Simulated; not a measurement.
## TlSbS3 (model cell, started as cubic perovskite with Sb in the octahedra): following an unstable mode

Wanted: the energy along a soft mode of TlSbS3 (model cell, started as cubic perovskite with Sb in the octahedra) and the structure at the end.

Method: DFT LDA, scalar-relativistic, plane waves, PAW; PAW set soft_1.

The structure was built from a prototype and need not be the compound's stable phase.

## (1) The starting structure

It takes space group Pm-3m (No. 221, cubic). Conventional cell: a = 4.956 Å, b = 4.956 Å, c = 4.956 Å, α = 90.00°, β = 90.00°, γ = 90.00°. Tl has 12 S at 3.50 Å nearest. Nearest to Sb lie 6 S at 2.48 Å. Nearest to S lie 2 Sb at 2.48 Å. Farther neighbours and most contacts between anions are not listed.

## (2) The dispersion

The cell comes from relaxations at this level that are not shown. Stability and thermal properties need the whole zone. Linear response on a 2×2×2 q mesh gives force constants as far as a supercell of that size would.

Input file input.yaml:

```yaml
crystal:
  lattice:
    - [4.9559718062, 0.0, 0.0]
    - [0.0, 4.9559718062, 0.0]
    - [0.0, 0.0, 4.9559718062]
  atoms:
    - { symbol: Tl, position: [0.0, 0.0, 0.0] }
    - { symbol: Sb, position: [0.5, 0.5, 0.5] }
    - { symbol: S, position: [0.5, 0.5, 0.0] }
    - { symbol: S, position: [0.5, 0.0, 0.5] }
    - { symbol: S, position: [0.0, 0.5, 0.5] }
kpoints:
  mp_grid: { grid: [8, 8, 8] }
hamiltonian:
  xc: lda
  pseudopotentials: { kind: paw, paw: { folder: soft_1 }, xc_functional: pbe }
scf:
  occupations: { method: methfessel_paxton, width: 0.2 }
output:
  eigenvalues: true
phonons:
  method: dfpt
  qmesh: [2, 2, 2]
  temperatures: { t_max: 1000, t_step: 50 }
  qpath:
    path:
      - [[0.0, 0.0, 0.0], [0.0, 0.5, 0.0], [0.5, 0.5, 0.0], [0.0, 0.0, 0.0], [0.5, 0.5, 0.5], [0.0, 0.5, 0.0]]
      - [[0.5, 0.5, 0.5], [0.5, 0.5, 0.0]]
    npoints: 10
```

Run with:

```sh
$ dft run input.yaml --threads 4 --pin off --max-ram 16384MiB --backend cpu --events-out ev --progress --plain --runs-dir out
```

Numbers of over 12 decimals in the logs are rounded to 6 here.

The log of the run:

```text
Engine: dft, aarch64-unknown-linux-gnu
Pseudopotentials: kind: paw
Pseudopotential: Tl, paw, valence charge 13, recommended cutoff 420 eV (normal), soft_1/Tl.paw
Pseudopotential: Sb, paw, valence charge 15, recommended cutoff 420 eV (normal), soft_1/Sb.paw
Pseudopotential: S, paw, valence charge 6, recommended cutoff 420 eV (normal), soft_1/S.paw
Functional definition: SPW92
  exchange = slater_x
  correlation = pw_c
Crystal: 5 atoms, lattice volume = 121.727 Å³
Basis set: ecut = 420 eV, 2373 PW (Γ), exchange–correlation on 72×72×72 points (8 copies of the dense FFT grid, shifted against one another)
Bands: 28, of which v1, the nominal top of the filled ones, is band 23 counted from 1 (22 counted from 0)
Symmetry: 48 space group operations
k-points: 35 of 512
Non-local potential: Tl, projectors of the file, l = 0: 2, l = 1: 2, l = 2: 2, l = 3: 1
Non-local potential: Sb, projectors of the file, l = 0: 2, l = 1: 2, l = 2: 2, l = 3: 1
Non-local potential: S, projectors of the file, l = 0: 2, l = 1: 2, l = 2: 1
PAW form: soft (Blöchl's): semilocal exchange-correlation on the pseudo side does not see the compensation charge
PAW frozen core: Tl, regenerated for the run's functional, and the local potential with it (the file was generated under x = pbe(κ = 0.804, μ = 0.219515), c = pbe(β = 0.066725))
PAW frozen core: Sb, regenerated for the run's functional, and the local potential with it (the file was generated under x = pbe(κ = 0.804, μ = 0.219515), c = pbe(β = 0.066725))
PAW frozen core: S, regenerated for the run's functional, and the local potential with it (the file was generated under x = pbe(κ = 0.804, μ = 0.219515), c = pbe(β = 0.066725))
PAW one-centre angular grid: Tl, 590 points (default); XC on 64 Gauss nodes
PAW one-centre angular grid: Sb, 590 points (default); XC on 64 Gauss nodes
PAW one-centre angular grid: S, 110 points (default); XC on 64 Gauss nodes
Initial density: superposition of atomic densities (chi_scale 0.1, normalization cell, long waves kept (reshape's long-wave potential 0.03 eV rms))
Initial wavefunctions: pseudopotential atomic-orbital guess
Functional: x = slater, c = lda
SCF iter   1: F=—  HF=-20092.978312 eV  |F-HF|=—  |Δ(HF+E_count)|=         —  Δρ=2.88e-2  dr2=2.43e0  ethr=3.10e-3  ⟨swp⟩=7.7  Hψ=4924  notcnv=0
preconditioner: auto → Kerker (q_TF=auto, 2.320 Å⁻¹)  [metal: Δε(μ)=0.037 eV  Ē_g=10.342 eV  σ=0.200 eV  W_gap=0.15  n_scr=26 (ndim 8)  ℏωp=20.2 eV  f_vac=0.000  D(μ)=3.65/eV (n_scr^D=26)]
SCF iter   2: F=—  HF=-20092.430886 eV  |F-HF|=—  |Δ(HF+E_count)|=   5.47e-1  S|Δr|=    0.00e0  Δρ=1.61e-2  dr2=9.35e-1  ethr=3.10e-3  ⟨swp⟩=2.8  Hψ=1625  notcnv=0  defer=10
SCF iter   3: F=—  HF=-20092.130551 eV  |F-HF|=—  |Δ(HF+E_count)|=   3.00e-1  S|Δr|=    0.00e0  Δρ=3.92e-3  dr2=7.89e-2  ethr=2.03e-3  ⟨swp⟩=2.8  Hψ=1777  notcnv=0  defer=10
SCF iter   4: F=—  HF=-20092.100450 eV  |F-HF|=—  |Δ(HF+E_count)|=   3.01e-2  S|Δr|=    0.00e0  Δρ=1.44e-3  dr2=7.16e-3  ethr=1.71e-4  ⟨swp⟩=2.6  Hψ=1712  notcnv=0  defer=7
SCF iter   5: F=—  HF=-20092.098145 eV  |F-HF|=—  |Δ(HF+E_count)|=   2.30e-3  S|Δr|=    0.00e0  Δρ=5.19e-4  dr2=4.88e-4  ethr=1.56e-5  ⟨swp⟩=2.9  Hψ=1925  notcnv=0  defer=5
SCF iter   6: F=—  HF=-20092.097986 eV  |F-HF|=—  |Δ(HF+E_count)|=   1.59e-4  S|Δr|=    0.00e0  Δρ=1.28e-4  dr2=2.71e-5  ethr=1.06e-6  ⟨swp⟩=2.0  Hψ=1675  notcnv=0  defer=5
SCF iter   7: F=—  HF=-20092.097995 eV  |F-HF|=—  |Δ(HF+E_count)|=   9.11e-6  S|Δr|=    0.00e0  Δρ=2.34e-5  dr2=5.91e-7  ethr=5.90e-8  ⟨swp⟩=2.4  Hψ=1581  notcnv=0  defer=5
SCF iter   8: F=—  HF=-20092.097987 eV  |F-HF|=—  |Δ(HF+E_count)|=   8.53e-6  S|Δr|=    0.00e0  Δρ=5.95e-6  dr2=5.04e-8  ethr=1.28e-9  ⟨swp⟩=2.3  Hψ=1658  notcnv=0  defer=5
SCF iter   9: F=—  HF=-20092.097987 eV  |F-HF|=—  |Δ(HF+E_count)|=   1.77e-8  S|Δr|=    0.00e0  Δρ=1.54e-6  dr2=5.08e-9  ethr=1.10e-10  ⟨swp⟩=2.4  Hψ=1817  notcnv=0  defer=5
SCF iter  10: F=—  HF=-20092.097987 eV  |F-HF|=—  |Δ(HF+E_count)|=   1.11e-9  S|Δr|=    0.00e0  Δρ=4.84e-7  dr2=4.49e-10  ethr=1.10e-11  ⟨swp⟩=2.3  Hψ=1382  notcnv=0  defer=5
SCF iter  11: F=-20092.097987 eV  HF=-20092.097987 eV  |F-HF|=0.00e0  |Δ(HF+E_count)|=  6.55e-11  S|Δr|=    0.00e0  Δρ=7.72e-8  dr2=7.64e-12  ethr=1.00e-12  ⟨swp⟩=7.3  Hψ=6339  notcnv=0
SCF 1 converged in 11 iterations: F = -20092.097987 eV  dr2 = 7.64e-12
  greatest PAW one-centre occupation: 0.997 electrons in one spin orbital (limit 2), on the Sb atom at site 1 (counted from 0), in its partial waves of l = 2
Initial density: read from a saved state, or passed on in memory by an earlier SCF of this step, an earlier step, the calling program or the single point that the run made first
iter 1 solved again at ethr=2.88e-7 eV; its pass at ethr=3.10e-3 eV (dr2=1.32e-4 eV) is discarded
SCF iter   1: F=—  HF=-20092.097986 eV  |F-HF|=—  |Δ(HF+E_count)|=         —  Δρ=7.91e-7  dr2=7.06e-10  ethr=2.88e-7  ⟨swp⟩=3.8  Hψ=8345  notcnv=0
eigensolver tolerance schedule: the retry pair's looser diagonalisation over-reported the residual by 187358.48 of it (diagonalisation noise at an unbounded share of the residual, at the tolerance the schedule requests for it); recorded, not acted on — ethr = c·dr2/N_el stays at c = 1.0e-1
preconditioner: auto → Kerker (q_TF=auto, 2.320 Å⁻¹)  [metal: Δε(μ)=0.007 eV  Ē_g=9.898 eV  σ=0.200 eV  W_gap=0.03  n_scr=26 (ndim 8)  ℏωp=20.2 eV  f_vac=0.001  D(μ)=3.96/eV (n_scr^D=26)]
SCF iter   2: F=—  HF=-20092.097987 eV  |F-HF|=—  |Δ(HF+E_count)|=   1.22e-6  S|Δr|=    0.00e0  Δρ=4.14e-7  dr2=2.00e-10  ethr=1.54e-12  ⟨swp⟩=4.8  Hψ=3311  notcnv=0
SCF iter   3: F=—  HF=-20092.097987 eV  |F-HF|=—  |Δ(HF+E_count)|=  4.73e-11  S|Δr|=    0.00e0  Δρ=2.73e-7  dr2=8.10e-11  ethr=1.00e-12  ⟨swp⟩=1.0  Hψ=980  notcnv=0
SCF iter   4: F=—  HF=-20092.097987 eV  |F-HF|=—  |Δ(HF+E_count)|=  2.55e-11  S|Δr|=    0.00e0  Δρ=1.17e-7  dr2=1.41e-11  ethr=1.00e-12  ⟨swp⟩=1.0  Hψ=980  notcnv=0
SCF iter   5: F=-20092.097987 eV  HF=-20092.097987 eV  |F-HF|=0.00e0  |Δ(HF+E_count)|=  3.64e-12  S|Δr|=    0.00e0  Δρ=2.68e-8  dr2=7.46e-13  ethr=1.00e-12  ⟨swp⟩=4.7  Hψ=2993  notcnv=0
SCF 2 converged in 5 iterations: F = -20092.097987 eV  dr2 = 7.46e-13
phonons: the bands overlap, so this run is a metal and interpolates without the dipole-dipole term. If the crystal is really an insulator or semiconductor, its LO-TO splitting is missing
NSCF: frozen V_eff on 35 k-points
NSCF: frozen V_eff on 125 k-points
DFPT response loops at q = (0, 0, 0) (fractional): preconditioner auto → Kerker (q_TF=auto, 2.320 Å⁻¹) (partly filled bands, converged f_vac=0.001); β = 1.00, the filter's whole step (`scf.mixing.beta` (0.50) is not read by the response loops under this deck's `scf.mixing.preconditioner`; to damp them name `kerker` or `kerker_dos`, under which they read `scf.mixing.beta`, and type it under 1.00, their step now; both keys bind the ground state too); Broyden in place of MSR1
NSCF: frozen V_eff on 250 k-points
DFPT response loops at q = (0, 0, -0.5) (fractional): mixed as the last ones told, above
NSCF: frozen V_eff on 250 k-points
DFPT response loops at q = (0, -0.5, -0.5) (fractional): mixed as the last ones told, above
NSCF: frozen V_eff on 250 k-points
DFPT response loops at q = (-0.5, -0.5, -0.5) (fractional): mixed as the last ones told, above
SCF converged after 11 iterations
Stability not checked: this state was not tested for a lower state beside it, because cold or Methfessel-Paxton smearing, or corrected tetrahedra, fill the levels in a way that the test cannot read (fill_not_monotonic; see scf.lower_state_search)
Free energy (F): -20092.097987 eV
Harris-Foulkes:  -20092.097987 eV  (|F-HF|=0.00e0)
Internal energy: -20092.093256 eV  (E = F + TS)
E sigma→0 (E₀):  -20092.096804 eV
Entropy (-TS):   -0.004731 eV (-0.946 meV/atom)
Fermi energy:    6.687343 eV
--- Per-component energies (eV) ---
  E_band       = -226.568949
  E_kinetic    = 746.985960
  E_local      = -3147.226334  (includes V_loc(G=0)·N_el)
  E_nonlocal   = 822.224643
  E_hartree    = 1223.362398
  E_xc         = -546.733527
  E_vxc        = -462.777669  (∫ρ·V_xc dr)
  E_paw        = -16013.929507  (= ΣΔE_a)
  E_vpaw       = -632.500498  (= ΣTr[D̂ρ^β])
  E_aug_tail   = 0.000087  (compensation charges beyond the density's cutoff)
  E_ewald      = -3177.653938
  E_core_change = 0.876963  (= ΣΔE_core)
  E_smearing   = -0.004731  (= −TS)
  E_closure    = -0.000000  (closes the sum)
  Σ components = -20092.097987   (vs F -20092.097987, Δ=0.00e0)
--- Band table (eV; the first three rows and the last of 35) ---
  k-point 0: bands = [... 19 lower, 5.5270, 5.5270, 5.7507, 5.7507, 5.7507, 12.0726, 12.0726, 12.0726, ... 1 higher]
  k-point 1: bands = [... 19 lower, 5.4581, 5.7021, 5.7231, 5.7231, 5.8236, 11.6316, 11.8935, 11.8935, ... 1 higher]
  k-point 2: bands = [... 19 lower, 5.2071, 5.5905, 5.7564, 5.7564, 6.4594, 10.5057, 11.6096, 11.6096, ... 1 higher]
  k-point 34: bands = [... 19 lower, 5.0853, 6.9721, 6.9721, 6.9721, 7.9831, 7.9831, 7.9831, 10.6616, ... 1 higher]
--- Phonons (Γ-DFPT): 4 representative perturbations + reference (Σ response iterations 12) ---
  ASR residual: 2.884e-5 → 0.000e0 eV/Å²; symmetrization residual: 1.973e-5 eV/Å²
  ASR residual per site (eV/Å²): 2.31e-5 2.82e-5 2.88e-5 2.88e-5 2.88e-5
  Γ frequencies (cm⁻¹): -122.62 -122.62 -122.62 -98.71 -98.71 -98.71 -21.07 -21.07 -21.07 0.00 0.00 0.00 252.25 252.25 252.25
--- Phonons (arbitrary-q DFPT): 4 irreducible q on the 2×2×2 mesh ---
  q = [0.0000, 0.0000, 0.0000] (star 1, of the zone-centre solve; hermiticity 6.30e-6, symmetrization 8.67e-12): -122.62 -122.62 -122.62 -98.71 -98.71 -98.71 -21.07 -21.07 -21.07 -0.00 0.00 0.00 252.25 252.25 252.25
  q = [0.0000, 0.0000, -0.5000] (star 3, 9 solved perturbations in 975 linear systems a pass and spin channel, the states on 125 of 512 k-point pairs; hermiticity 1.40e-6, symmetrization 1.01e-11): -126.49 -123.49 -115.21 -115.21 -103.51 -103.51 -16.23 -16.23 9.04 36.37 36.37 162.24 272.69 272.69 285.40
  q = [0.0000, -0.5000, -0.5000] (star 3, 9 solved perturbations in 975 linear systems a pass and spin channel, the states on 125 of 512 k-point pairs; hermiticity 2.06e-6, symmetrization 3.17e-13): -143.15 -143.15 -111.63 -99.20 -99.20 -94.09 -16.57 9.18 9.18 42.80 168.19 168.19 273.24 290.53 313.67
  q = [-0.5000, -0.5000, -0.5000] (star 1, 4 solved perturbations in 350 linear systems a pass and spin channel, the states on 125 of 512 k-point pairs; hermiticity 1.60e-7, symmetrization 9.67e-12): -141.05 -141.05 -141.05 -102.35 -102.35 -102.35 -7.47 -7.47 -7.47 174.06 174.06 174.06 269.38 269.38 352.38
  sum rule: each row above includes the acoustic sum rule's correction from the zone centre's row sums; it moved no ω² by more than (0.49 cm⁻¹)²
  mesh force constants: q→R imaginary residual 3.67e-18; ASR residual 2.884e-5 → 0.000e0 eV/Å²; symmetrization residual 1.599e-14 eV/Å²
  interpolated dispersion: 62 rows × 15 modes
  density of states and harmonic sums: on the 14×14×14 q-mesh, interpolated from the force constants of a 2×2×2 supercell (no non-analytic term)
  largest difference from the sums on the solved wave vectors: F 5.02e-2 eV, S 7.34e-5 and C_V 2.32e-5 eV/K
  zero-point energy: 0.073641 eV/cell   skipped modes (ω ≤ 0): 967, of them read as no rigid motion or as one in doubt: 964 (7.979e0 modes/cell left out, lowest -143.15 cm⁻¹)   left out of the sums: 5.32e-1 of the cell's modes: C_V's classical limit lies that fraction below 3 k_B per atom; for a crystal, a wire or a layer, F and S can be off by more, and a phonons.interpolated_qmesh denser along its periods is the remedy for the sampling
```

Wall time 4.2 min (4 threads of Arm Neoverse V1, shared host); peak memory 1.3 GiB; 16 min of CPU time.

In the SCF lines HF is the Harris–Foulkes energy and dr2 the Hartree energy of the density residual, in eV; the loop may stop once dr2 is under the threshold and the program's other checks hold. Hψ counts applications of the Hamiltonian.

This step gave:

* volume per atom: 24.35 Å³
* gap on the k-mesh: 0 eV
* sum-rule residual before enforcement: 2.88e-5 eV/Å²
* lowest frequency on the path: -143.2 cm⁻¹
* point group: m-3m
* highest frequency on the path or at a solved wavevector: 352.4 cm⁻¹
* highest optical mode at the zone centre (no LO-TO term): 252.2 cm⁻¹
* lowest optical zone-centre mode: -122.6 cm⁻¹
* lowest mode on the q mesh (acoustic modes at Γ apart): -143.2 cm⁻¹

Frequencies (cm⁻¹) solved at each irreducible wavevector; negative means imaginary. Frequencies by wavevector, by row:

```tsv
q in reciprocal lattice units	star	mode 1	mode 2	mode 3	mode 4	mode 13	mode 14	mode 15
0 0 0	1	-122.6	-122.6	-122.6	-98.7	252.2	252.2	252.2
0 0 -0.5	3	-126.5	-123.5	-115.2	-115.2	272.7	272.7	285.4
0 -0.5 -0.5	3	-143.2	-143.2	-111.6	-99.2	273.2	290.5	313.7
-0.5 -0.5 -0.5	1	-141.1	-141.1	-141.1	-102.3	269.4	269.4	352.4
```

Interpolated from a 2×2×2 q mesh. The phonon branches at the labelled points (cm⁻¹):

```tsv
point	branch 1	branch 2	branch 3	branch 4	branch 12	branch 13	branch 14	branch 15
Γ	-123	-123	-123	-99	0	252	252	252
halfway	-122	-119	-119	-114	114	262	262	269
X	-126	-124	-115	-115	162	273	273	285
halfway	-134	-124	-118	-108	165	272	282	301
M	-143	-143	-112	-99	168	273	290	314
halfway	-124	-122	-116	-113	119	267	272	286
Γ	-123	-123	-123	-99	0	252	252	252
halfway	-121	-119	-119	-113	123	271	271	307
R	-141	-141	-141	-102	174	269	269	352
halfway	-128	-126	-126	-110	168	273	276	322
X	-126	-124	-115	-115	162	273	273	285
jump to R	-141	-141	-141	-102	174	269	269	352
halfway	-139	-139	-120	-107	171	271	277	337
M	-143	-143	-112	-99	168	273	290	314
```

Symmetry leaves 4 wavevectors to solve. The lowest mode among them, the acoustic zeros apart, lies at q = (0, -0.5, -0.5) and is imaginary, 143.2i cm⁻¹, so the energy falls along it.

## (3) The mode frozen in, largest atomic shift 0 Å

The mode followed lies at q = (-0.5, -0.5, -0.5) with frequency 141.1i cm⁻¹ and is 3-fold degenerate, one of the unstable modes though not the softest. At small amplitude the distorted cell has space group no. 166 by a symmetry search on the positions. The undistorted cell that holds it gives the zero of energy on the same k mesh.

System of this step: TlSbS3 (model cell, started as cubic perovskite with Sb in the octahedra). It takes space group Pm-3m (No. 221, cubic). Conventional cell: a = 4.956 Å, b = 4.956 Å, c = 4.956 Å, α = 90.00°, β = 90.00°, γ = 90.00°. Nearest to Tl lie 12 S at 3.50 Å. Sb has 6 S at 2.48 Å nearest. S has 2 Sb at 2.48 Å nearest. Farther neighbours and most contacts between anions are not listed.

input.yaml, the sections that differ from step 2:

```yaml
crystal:
  lattice:
    - [4.9559718062, 4.9559718062, 0.0]
    - [4.9559718062, 0.0, 4.9559718062]
    - [4.9559718062, 0.0, -4.9559718062]
  atoms:
    - { symbol: Tl, position: [0.0, 0.5, 0.5] }
    - { symbol: Tl, position: [0.0, 0.0, 0.0] }
    - { symbol: Sb, position: [0.5, 0.25, 0.75] }
    - { symbol: Sb, position: [0.5, 0.75, 0.25] }
    - { symbol: S, position: [0.5, 0.0, 1.0] }
    - { symbol: S, position: [0.5, 0.5, 0.5] }
    - { symbol: S, position: [0.0, 0.5, 0.0] }
    - { symbol: S, position: [0.0, 0.0, 0.5] }
    - { symbol: S, position: [0.5, 0.0, 0.5] }
    - { symbol: S, position: [0.5, 0.5, 0.0] }
output:
  forces: true
  stress: true
  eigenvalues: true
# kpoints, hamiltonian, scf: as in step 2
# phonons: removed
```

The log of the run:

```text
[...]
Crystal: 10 atoms, lattice volume = 243.454 Å³
Basis set: ecut = 420 eV, 4693 PW (Γ)
Bands: 56, of which v1, the nominal top of the filled ones, is band 46 counted from 1 (45 counted from 0)
Symmetry: 96 space group operations
[...]
k-points: 29 of 512
[...]
k-point 0: bands = [... 42 lower, 5.7513, 5.7513, 6.9726, 6.9726, 6.9726, 7.9846, 7.9846, 7.9846, ... 6 higher]
  k-point 1: bands = [... 42 lower, 5.7093, 5.7888, 6.8228, 6.8228, 6.9132, 7.6706, 8.4600, 8.4600, ... 6 higher]
  k-point 2: bands = [... 42 lower, 5.8983, 6.0639, 6.6228, 6.6228, 6.7518, 6.9648, 9.3926, 9.3926, ... 6 higher]
  k-point 28: bands = [... 42 lower, 5.5268, 5.5268, 6.3191, 6.3191, 7.1610, 7.1610, 9.1277, 9.1277, ... 6 higher]
[key lines of the parts left out:]
SCF converged after 8 iterations
Free energy (F): -40184.208968 eV
Fermi energy:    6.673158 eV
P = ⅓ Tr σ = -0.0907 GPa (-0.907 kbar)
```

The job ended after 6.4 s (4 threads; peak memory 0.76 GiB).

This step gave:

- pressure: -0.09068 GPa
- energy from the undistorted cell: 0 meV/atom

The run ends at a pressure of -0.09 GPa.

## (4) The mode frozen in, largest atomic shift 0.32 Å

The atoms are moved along the unstable eigenvector, the largest shift by 0.32 Å, with the cell fixed.

input.yaml, the sections that differ from step 3:

```yaml
crystal:
  lattice:
    - [4.9559718062, 4.9559718062, 0.0]
    - [4.9559718062, 0.0, 4.9559718062]
    - [4.9559718062, 0.0, -4.9559718062]
  atoms:
    - { symbol: Tl, position: [0.0030254442, 0.4984872779, 0.4954618338] }
    - { symbol: Tl, position: [-0.0030254442, 0.0015127221, 0.0045381662] }
    - { symbol: Sb, position: [0.5, 0.25, 0.75] }
    - { symbol: Sb, position: [0.5, 0.75, 0.25] }
    - { symbol: S, position: [0.4543431281, 0.0456568719, 1.0456568719] }
    - { symbol: S, position: [0.5456568719, 0.4543431281, 0.4543431281] }
    - { symbol: S, position: [0.0, 0.5, 0.0456568719] }
    - { symbol: S, position: [0.0, 0.0, 0.4543431281] }
    - { symbol: S, position: [0.5456568719, 0.0, 0.4543431281] }
    - { symbol: S, position: [0.4543431281, 0.5, 0.0456568719] }
# kpoints, hamiltonian, scf, output: as in step 3
```

The log of the run:

```text
[...]
Crystal: 10 atoms, lattice volume = 243.454 Å³
Basis set: ecut = 420 eV, 4693 PW (Γ)
Bands: 56, of which v1, the nominal top of the filled ones, is band 46 counted from 1 (45 counted from 0)
Symmetry: 12 space group operations
[...]
k-points: 65 of 512
[...]
k-point 0: bands = [... 42 lower, 5.8068, 5.8068, 6.9205, 6.9205, 7.2217, 8.3243, 8.3243, 8.3969, ... 6 higher]
  k-point 1: bands = [... 42 lower, 5.7265, 5.7265, 6.8071, 6.8071, 7.1768, 8.1295, 8.7198, 8.7198, ... 6 higher]
  k-point 2: bands = [... 42 lower, 5.7332, 5.7654, 6.6305, 6.6305, 7.0630, 7.7730, 9.5621, 9.5621, ... 6 higher]
  k-point 64: bands = [... 42 lower, 5.6311, 5.8942, 6.1289, 6.7805, 7.3263, 7.5893, 9.2175, 9.9172, ... 6 higher]
[key lines of the parts left out:]
SCF converged after 9 iterations
Free energy (F): -40184.526422 eV
Fermi energy:    6.819614 eV
P = ⅓ Tr σ = 0.6208 GPa (6.208 kbar)
```

The job ended after 15 s (4 threads; peak memory 0.99 GiB).

This step gave:

```yaml
pressure: 0.6208 GPa
energy_from_the_undistorted_cell: -31.55 meV/atom
```

The energy, extrapolated to zero smearing, is -31.55 meV/atom against the undistorted cell.

The run ends at a pressure of 0.62 GPa, with forces up to 0.20 eV/Å.

## (5) Energy along the mode, all amplitudes (two of the runs are shown above)

An imaginary frequency means negative curvature, so the energy should fall and then rise again as anharmonic terms take over.

Numbers from this step:

| Property | Result |
| --- | --- |
| depth at the lowest point sampled | 31.55 meV/atom |
| largest atomic shift at that point | 0.32 Å |

Table of energy from the parent by largest atomic shift:

```tsv
largest atomic shift (Å)	energy from the parent (meV/atom)
0.000	0
0.040	-0.964
0.080	-3.78
0.140	-10.7
0.220	-21.6
0.320	-31.6
0.450	-25.0
0.600	31.9
```

Displacement at unit largest shift by atom:

```tsv
atom	x (Å)	y (Å)	z (Å)	size
Tl1	-0.047	0.047	0.047	0.081
Tl2	0.047	-0.047	-0.047	0.081
Sb3	0.000	0.000	0.000	0.000
Sb4	0.000	0.000	0.000	0.000
S5	0.707	-0.707	0.000	1.000
S6	-0.707	0.707	0.000	1.000
S7	0.707	0.000	-0.707	1.000
S8	-0.707	0.000	0.707	1.000
S9	0.000	0.707	0.707	1.000
S10	0.000	-0.707	-0.707	1.000
```

The lowest of the steps tried is at 0.32 Å, 31.6 meV/atom below the parent; the bottom of the well need not coincide with a step.

[end of part 1 of 3]

[Logs are printed without paths, hosts, clocks, repeated set-up lines and the standing remarks that a program may print on its own settings, such as how far it seeks lower states.]

[Hosts, paths, dates, database ids (printed as entryN), source tags and the programs' standing remarks are cut or masked in the printed files.]
